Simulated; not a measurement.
# NaVSe2 in a distorted alpha-NaFeO2 structure: Hubbard U from linear response, part 2 of 2

Wanted: U for V in NaVSe2 in a distorted alpha-NaFeO2 structure without fitting to experiment, with its cost and its spread between recipes.

functionals named at each step; plane waves, U on orthogonalised atomic orbitals unless named otherwise, collinear spin, no spin–orbit coupling.

So far, computed U (eV): step 3 (PBE, q-mesh 2×2×2, from U = 4.5 eV, PBE+U(LR)) 4.48; step 4 (PBE, q-mesh 2×2×2, isotropic strain to volume × 1.04, PBE+U(LR)) 5.32; step 5 (PBE, q-mesh 2×2×2, isotropic strain to volume × 1.08, PBE+U(LR)) 5.33; step 6 (PBEsol, q-mesh 2×2×2, PBEsol+U(LR)) 5.34.

In doubt: warnings of the run leave room for a lower electronic state (steps 6, 7, 8), so energies may not be the lowest and differences between runs may mislead.

### Step 7. PBE, q-mesh 2×2×2, 0.25 holes a magnetic atom

Level of this step: PBE with U on V d by linear response, ortho-atomic projectors.

Added charge changes the screening, and the filling of the shell where it goes there.

The input, input.yaml:

```yaml
crystal:
  lattice:
    - [1.837432398, 1.029682792, 6.569104643]
    - [-1.834532978, 1.059168097, 6.563671151]
    - [0.026984855, -2.106104476, 6.56910466]
  atoms:
    - { symbol: Na, position: [0.0, 0.0, 0.0] }
    - { symbol: V, position: [0.5, 0.5, 0.5], spin: 2.1 }
    - { symbol: Se, position: [0.237647817, 0.239724226, 0.237647817] }
    - { symbol: Se, position: [0.762352183, 0.760275774, 0.762352183] }
magnetization:
  spin_polarized: true
total_charge: 0.25
kpoints:
  mp_grid: { grid: [6, 6, 6] }
hamiltonian:
  xc: pbe
  hubbard:
    sites: [{ species: V, l: d, u_eff: linear-response }]
    projectors: ortho-atomic
    lr: { qmesh: [2, 2, 2] }
scf:
  occupations: { method: fermi_dirac, width: 0.1 }
output:
  eigenvalues: true
```

On the command line:

```console
dft run input.yaml --threads 4 --pin off --max-ram 8192MiB --backend cpu --events-out ev --progress --plain --runs-dir out
```

Numbers of over 12 decimals in the logs are rounded to 6 here.

The program printed:

```text
[...]
LR-U cycle 1: input U_eff = [0.000] eV
Crystal: 4 atoms, lattice volume = 75.969 Å³
Basis set: ecut = 420 eV, 1477 PW (Γ), FFT grids on a1−a3, a2−a3, a2
Bands: 34, of which v1, the nominal top of the filled ones, is band 27 counted from 1 (26 counted from 0)
Symmetry: 4 space group operations
[...]
k-points: 68 of 216
[...]
k-point 0 ↑: bands = [... 23 lower, 7.1120, 7.6761, 9.0924, 9.7135, 9.7684, 10.9657, 11.9646, 12.8589, ... 3 higher]
  k-point 1 ↑: bands = [... 23 lower, 6.8249, 7.4421, 8.2961, 9.0897, 9.3654, 11.0761, 11.5119, 12.5347, ... 3 higher]
  k-point 2 ↑: bands = [... 23 lower, 6.8545, 7.0897, 7.2699, 8.1249, 8.6614, 11.1525, 11.7767, 12.4807, ... 3 higher]
  k-point 67 ↓: bands = [... 23 lower, 7.8345, 9.4341, 9.4656, 12.2848, 12.9949, 13.4822, 14.1398, 14.1737, ... 3 higher]
Occupation matrices written to <dir>
[key lines of the parts left out:]
SCF converged after 57 iterations
Magnetization: 1.8821 μB (27.8161 up, 25.9339 down)
Free energy (F): -15339.273129 eV
Fermi energy:    9.288907 eV
```

It took 5.2 min on 4 threads of Arm Neoverse V1, shared host; peak memory 1.7 GiB.

The response of each shell:

| site | electrons | χ₀ (1/eV) | χ (1/eV) | U (eV) |
| --- | --- | --- | --- | --- |
| V2 | 3.717 | -2.502 | -0.1743 | 5.32 |

For V2 the on-site elements alone give 1/χ₀ − 1/χ = 5.34 eV, the inverses of the full matrices 5.24 eV, and the program reports 5.32 eV, after an interpolation towards a dense mesh that it makes on unshifted meshes and on single cells of several shells. The state, moments and gap printed next belong to the closing SCF at this U.

Read from the output:

```yaml
magnetization: 1.882 μB
final_state: ferromagnetic
largest_moment: 2.003 μB
```

U on V is 5.32 eV. No earlier run differs from this one in a single respect, so no shift is read off.

### Step 8. PBE, q-mesh 2×2×2, isotropic strain to volume × 0.96

A change of volume alters both the overlap and the screening, so U need not stay put.

The cell differs from that of the last finished run.

input.yaml, the sections that differ from step 7:

```yaml
crystal:
  lattice:
    - [1.8125991863, 1.0157664537, 6.4803220752]
    - [-1.8097389524, 1.0448532598, 6.4749620178]
    - [0.0266201501, -2.0776401154, 6.480322092]
  atoms:
    - { symbol: Na, position: [0.0, 0.0, 0.0] }
    - { symbol: V, position: [0.5, 0.5, 0.5], spin: 2.1 }
    - { symbol: Se, position: [0.237647817, 0.239724226, 0.237647817] }
    - { symbol: Se, position: [0.762352183, 0.760275774, 0.762352183] }
scf:
  occupations: { method: fermi_dirac, width: 0.05 }
# magnetization, kpoints, hamiltonian, output: as in step 7
# total_charge: removed
```

The program printed:

```text
[...]
LR-U cycle 1: input U_eff = [0.000] eV
Crystal: 4 atoms, lattice volume = 72.931 Å³
Basis set: ecut = 420 eV, 1423 PW (Γ), FFT grids on a1−a3, a2−a3, a2
Bands: 34, of which v1, the nominal top of the filled ones, is band 27 counted from 1 (26 counted from 0)
Symmetry: 4 space group operations
[...]
k-points: 68 of 216
[...]
k-point 1 ↑: bands = [... 23 lower, 7.7286, 7.8406, 9.1086, 9.6757, 9.8960, 11.7846, 12.1570, 13.1504, ... 3 higher]
  k-point 2 ↑: bands = [... 23 lower, 7.4298, 7.5803, 8.2714, 8.6714, 9.1982, 11.9044, 12.3914, 13.0598, ... 3 higher]
  k-point 67 ↓: bands = [... 23 lower, 8.3307, 10.1466, 10.2270, 12.7554, 13.6169, 14.2281, 14.6788, 14.8214, ... 3 higher]
Occupation matrices written to <dir>
[key lines of the parts left out:]
SCF converged after 109 iterations
Magnetization: 2.0000 μB (28.0000 up, 26.0000 down)
Free energy (F): -15336.628984 eV
Fermi energy:    10.881723 eV
```

It took 6.2 min on 4 threads; peak memory 1.6 GiB.

Site by site:

| site | electrons | χ₀ (1/eV) | χ (1/eV) | U (eV) |
| --- | --- | --- | --- | --- |
| V2 | 3.812 | -2.987 | -0.1768 | 5.31 |

For V2 the on-site elements alone give 1/χ₀ − 1/χ = 5.32 eV, the inverses of the full matrices 5.19 eV, and the program reports 5.31 eV, after an interpolation towards a dense mesh that it makes on unshifted meshes and on single cells of several shells. The state, moments and gap printed next belong to the closing SCF at this U.

Numbers from this step:

* magnetization: 2 μB
* final state: ferromagnetic
* largest moment: 1.944 μB

U on V is 5.31 eV here against 5.33 eV (-0.4 %) in the run that differs in the volume alone (PBE, q-mesh 2×2×2, isotropic strain to volume × 1.08), at 1.2 times its CPU time.

The run warns that the state on which the response was measured is in doubt.

### Step 9. PBE, q-mesh 2×2×2, 0.25 electrons a magnetic atom

Added charge changes the screening, and the filling of the shell where it goes there.

input.yaml, the sections that differ from step 8:

```yaml
crystal:
  lattice:
    - [1.837432398, 1.029682792, 6.569104643]
    - [-1.834532978, 1.059168097, 6.563671151]
    - [0.026984855, -2.106104476, 6.56910466]
  atoms:
    - { symbol: Na, position: [0.0, 0.0, 0.0] }
    - { symbol: V, position: [0.5, 0.5, 0.5], spin: 2.1 }
    - { symbol: Se, position: [0.237647817, 0.239724226, 0.237647817] }
    - { symbol: Se, position: [0.762352183, 0.760275774, 0.762352183] }
total_charge: -0.25
scf:
  occupations: { method: fermi_dirac, width: 0.1 }
# magnetization, kpoints, hamiltonian, output: as in step 8
```

The program printed:

```text
[...]
LR-U cycle 1: input U_eff = [0.000] eV
Crystal: 4 atoms, lattice volume = 75.969 Å³
Basis set: ecut = 420 eV, 1477 PW (Γ), FFT grids on a1−a3, a2−a3, a2
Bands: 34, of which v1, the nominal top of the filled ones, is band 27 counted from 1 (26 counted from 0)
Symmetry: 4 space group operations
[...]
k-points: 68 of 216
[...]
k-point 0 ↑: bands = [... 23 lower, 7.9195, 8.3431, 8.3523, 9.0028, 9.6331, 9.7439, 13.4209, 13.4637, ... 3 higher]
  k-point 1 ↑: bands = [... 23 lower, 7.4174, 7.8296, 7.9706, 8.8541, 9.1543, 9.5813, 12.7324, 13.3119, ... 3 higher]
  k-point 2 ↑: bands = [... 23 lower, 6.9706, 7.3777, 7.6107, 8.2661, 8.8159, 9.0579, 12.9028, 13.2790, ... 3 higher]
  k-point 67 ↓: bands = [... 23 lower, 8.1307, 9.3358, 9.4448, 13.9896, 14.0896, 14.2488, 14.9251, 15.1194, ... 3 higher]
Occupation matrices written to <dir>
[key lines of the parts left out:]
SCF converged after 19 iterations
Magnetization: 2.4947 μB (28.3724 up, 25.8776 down)
Free energy (F): -15334.344369 eV
Fermi energy:    9.094342 eV
```

Elapsed: 4.2 min, on 4 threads; peak memory 1.7 GiB.

The response of each shell:

| site | electrons | χ₀ (1/eV) | χ (1/eV) | U (eV) |
| --- | --- | --- | --- | --- |
| V2 | 3.833 | -2.285 | -0.1748 | 5.27 |

For V2 the on-site elements alone give 1/χ₀ − 1/χ = 5.28 eV, the inverses of the full matrices 5.14 eV, and the program reports 5.27 eV, after an interpolation towards a dense mesh that it makes on unshifted meshes and on single cells of several shells. The state, moments and gap printed next belong to the closing SCF at this U.

Numbers from this step:

* magnetization: 2.495 μB
* final state: ferromagnetic
* largest moment: 2.431 μB

U on V is 5.27 eV here against 5.32 eV (-0.9 %) in the run that differs in the filling alone (PBE, q-mesh 2×2×2, 0.25 holes a magnetic atom), at 0.79 times its CPU time.

### Step 10. PBE, q-mesh 2×2×2, from U = 6 eV

The response is now measured on a state that already has a U. Where the value that comes out equals the one put in, U is self-consistent.

input.yaml, the sections that differ from step 9:

```yaml
hamiltonian:
  xc: pbe
  hubbard:
    sites: [{ species: V, l: d, u_eff: linear-response, starting_u: 6.0 }]
    projectors: ortho-atomic
    lr: { qmesh: [2, 2, 2] }
scf:
  occupations: { method: fermi_dirac, width: 0.05 }
# crystal, magnetization, kpoints, output: as in step 9
# total_charge: removed
```

The program printed:

```text
basis.fft_grid_basis auto: the FFT boxes are laid along the combinations [[1, 0, -1], [0, 1, -1], [0, 1, 0]] of the cell's own vectors, 3.621, 3.672 and 6.897 Å long. The dense box has 25×25×48 points. Along the cell's own vectors, as sized, it would have 48×48×48, 3.69 times as many. basis.fft_grid_basis: typed keeps the cell's own vectors: state it where this run's energies or levels are differenced outside the engine with another run's, or held beside a run that keeps those vectors.
Engine: dft, aarch64-unknown-linux-gnu
Pseudopotentials: kind: paw
[...]
Symmetry: 2 space group operations
k-points: 112 of 216
[...]
Starting moments: Σ|m| = 2.1 μB on 1 of 4 sites; this step starts from the density that it was given
[...]
spin=Collinear: Resta preconditioning applied to the charge; magnetization (m = ρ↑ − ρ↓) channel mixes plain (no charge-response kernel on spin).
[...]
an SCF along what the orbitals of the run's state read of its open shells (or to have them read: on a GPU, or by another smearing), with 2 of the crystal's symmetry operations given up (112 k-points in place of 68), reached no lower state that the run goes on to. This is no proof of a minimum
```

It took 5.4 min on 4 threads; peak memory 1.7 GiB.

The run was stopped unfinished when the time set aside for it ran out, so what it printed is not taken as a result.

### Step 11. PBE, q-mesh 2×2×2, from U = 1.5 eV

The response is now measured on a state that already has a U. Where the value that comes out equals the one put in, U is self-consistent.

input.yaml: that of step 10 with these lines changed.

```diff
@@ -17,3 +17,3 @@
   hubbard:
-    sites: [{ species: V, l: d, u_eff: linear-response, starting_u: 6.0 }]
+    sites: [{ species: V, l: d, u_eff: linear-response, starting_u: 1.5 }]
     projectors: ortho-atomic
```

The program printed:

```text
[...]
E_paw        = -5199.039716  (= ΣΔE_a)
  E_vpaw       = 200.605127  (= ΣTr[D̂ρ^β])
  E_aug_tail   = -0.000967  (compensation charges beyond the density's cutoff)
  E_ewald      = -5547.332537
  E_smearing   = -0.027938  (= −TS)
  E_closure    = 0.000000  (closes the sum)
  Σ components = -15339.048562   (vs F -15339.048562, Δ=0.00e0)
End of that report.
Error: SIGTERM received: cancelled by the caller after 1 completed SCF iterations
[key lines of the parts left out:]
The SCF converged. Along the directions that its mixing steps explored, a Ritz value of the dielectric operator 1 − χ₀K read negative at each of the l
Magnetization: 2.0009 μB (28.0004 up, 25.9996 down)
Free energy (F): -15339.048562 eV
Fermi energy:    9.789435 eV
```

Wall time 3.5 min (4 threads); peak memory 1.2 GiB.

The run was stopped unfinished when the time set aside for it ran out, so what it printed is not taken as a result.

### Step 12. Side by side

| run | k-mesh | state of the response | U(V) (eV) | largest moment at that U (μB) | CPU time |
| --- | --- | --- | --- | --- | --- |
| PBE, q-mesh 2×2×2, from U = 4.5 eV | 6×6×6 | chosen order | 4.48 | 1.95 | 15 min |
| PBE, q-mesh 2×2×2, isotropic strain to volume × 1.04 | 6×6×6 | chosen order | 5.32 | 2.05 | 19 min |
| PBE, q-mesh 2×2×2, isotropic strain to volume × 1.08 | 6×6×6 | chosen order | 5.33 | 2.11 | 19 min |
| PBEsol, q-mesh 2×2×2 | 6×6×6 | chosen order | 5.34 | 2.00 | 23 min |
| PBE, q-mesh 2×2×2, 0.25 holes a magnetic atom | 6×6×6 | chosen order | 5.32 | 2.00 | 20 min |
| PBE, q-mesh 2×2×2, isotropic strain to volume × 0.96 | 6×6×6 | chosen order | 5.31 | 1.94 | 24 min |
| PBE, q-mesh 2×2×2, 0.25 electrons a magnetic atom | 6×6×6 | chosen order | 5.27 | 2.43 | 16 min |

### Step 13. Summary of results

| Property | Result |
| --- | --- |
| range of U(V) over these recipes | 4.48 to 5.34 eV |

What this shows: Linear response puts U for V in NaVSe2 in a distorted alpha-NaFeO2 structure at 5.3 to 5.3 eV (PBE from U = 0, at changed volumes), and the recipes tried spread from 4.5 to 5.3 eV. U moves by 0.0016 eV for each per cent of volume on average. The magnetic states on which the responses were measured: chosen order; 2 starts finished among the 3 run to choose the order. The cell was built from a prototype and relaxed; a distortion that needs a larger cell, or another structure that the compound may prefer, is not captured.

[Logs and program files are shortened in this print: banners, set-up blocks, solver, clock and traceback lines can be left out without a mark of their own.]

[Logs are printed without paths, hosts, clocks, repeated set-up lines and the standing remarks that a program may print on its own settings, such as how far it seeks lower states.]

[Hosts, paths, dates, database ids (printed as entryN), source tags and the programs' standing remarks are cut or masked in the printed files.]

[Where a cell is said to come from a database of computed structures, the database is the Materials Project.]
